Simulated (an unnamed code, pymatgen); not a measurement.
## Powder indexing, worked

A single-phase powder gives the lines below with Mo Kα1 X-rays, λ = 0.7093 Å. Its formula is CuGe.

The pattern is calculated, not measured: kinematic powder X-ray diffraction, neutral independent atoms without anomalous dispersion, Lorentz-polarisation factor of an unpolarised beam without monochromator (pymatgen; isotropic B of 0.48 Å² (Ge) and 0.48 Å² (Cu)). Listed are the 25 strongest lines between 0° and 35°.

2θ in degrees (relative intensity): 8.151 (4.2), 12.965 (1.5), 16.103 (13), 16.343 (22), 19.025 (100), 19.230 (25), 20.209 (25), 21.494 (2.6), 21.822 (0.6), 23.784 (2.1), 24.621 (0.2), 25.946 (6.1), 26.099 (11), 26.659 (4.0), 27.937 (8.9), 28.364 (11), 29.669 (2.0), 30.167 (3.9), 30.911 (0.4), 32.536 (4.9), 34.140 (7.3), 34.615 (5.3), 34.689 (14), 34.724 (8.1), 34.806 (3.4)

Q: What are the crystal system, the lattice parameters and the possible space groups?

A cell with orthorhombic axes accounts for every line: 1/d² = h²/a² + k²/b² + l²/c². Least squares over the listed lines gives 1/a² = 0.061178, 1/b² = 0.115818 and 1/c² = 0.040157 Å⁻².

```
2θ (°)  1/d² obs  hkl  1/d² calc
 8.151   0.04016  001    0.04016
12.965   0.10134  101    0.10134
16.103   0.15597  011    0.15598
16.343   0.16062  002    0.16063
19.025   0.21715  111    0.21715
19.230   0.22181  102    0.22181
20.209   0.24472  200    0.24471
21.494   0.27646  012    0.27645
21.822   0.28486  201    0.28487
23.784   0.33761  112    0.33763
24.621   0.36142  003    0.36141
25.946   0.40068  211    0.40069
26.099   0.40534  202    0.40534
26.659   0.42260  103    0.42259
```

(The table shows the first 14 lines; the rest index alike.) Cell: a = 4.0430 Å, b = 2.9384 Å, c = 4.9902 Å; volume 59.3 Å³. The axes may be named in another order, which changes the symbols below.

In the true structure no condition holds for general hkl: the lattice is primitive. Further conditions: hk0: h=2n (conditions on zones mark glide planes, those on rows screw axes). Absences alone leave P2_1ma, Pm2a and Pmma; intensities must choose among them. The listed lines don't settle it: they also obey conditions that the true group lacks (for one, hk0: h+k=2n), since the lines that break them are weak, overlapped or out of range. Groups such as P2_1mn, Pm2_1n, Pmmn, Pm2_1b, P2mb and Pmmb, each with conditions of its own, can't be excluded from this list.

In the model, 2 formula units of CuGe fill the cell, 14.8 Å³ a site, density 7.63 g/cm³.

Structure used (CuGe, Pmma (no. 51)):

```
site  atom    x    y       z
  2f    Ge  3/4  1/2  0.2869
  2e    Cu  3/4    0  0.8370
```

The structure is made up (other elements in a known structure type) and was relaxed with DFT (PBEsol) in that symmetry; it need not be stable.

Measured cost of the runs behind these results (CuGe), all on 4 threads of Arm Neoverse V1, shared host:

| program | run | level | atoms | k-mesh | cutoff | wall time |
| --- | --- | --- | --- | --- | --- | --- |
| pymatgen | X-ray powder pattern | – | – | – | – | 1.4 s |
| unnamed code | cell relaxation | PBEsol, spin-polarised | 4 | 7×9×6 | 420 eV | 75 s |

[Logs are printed without paths, hosts, clocks, repeated set-up lines and the standing remarks that a program may print on its own settings, such as how far it seeks lower states.]

[A formula made up here can match a known compound.]
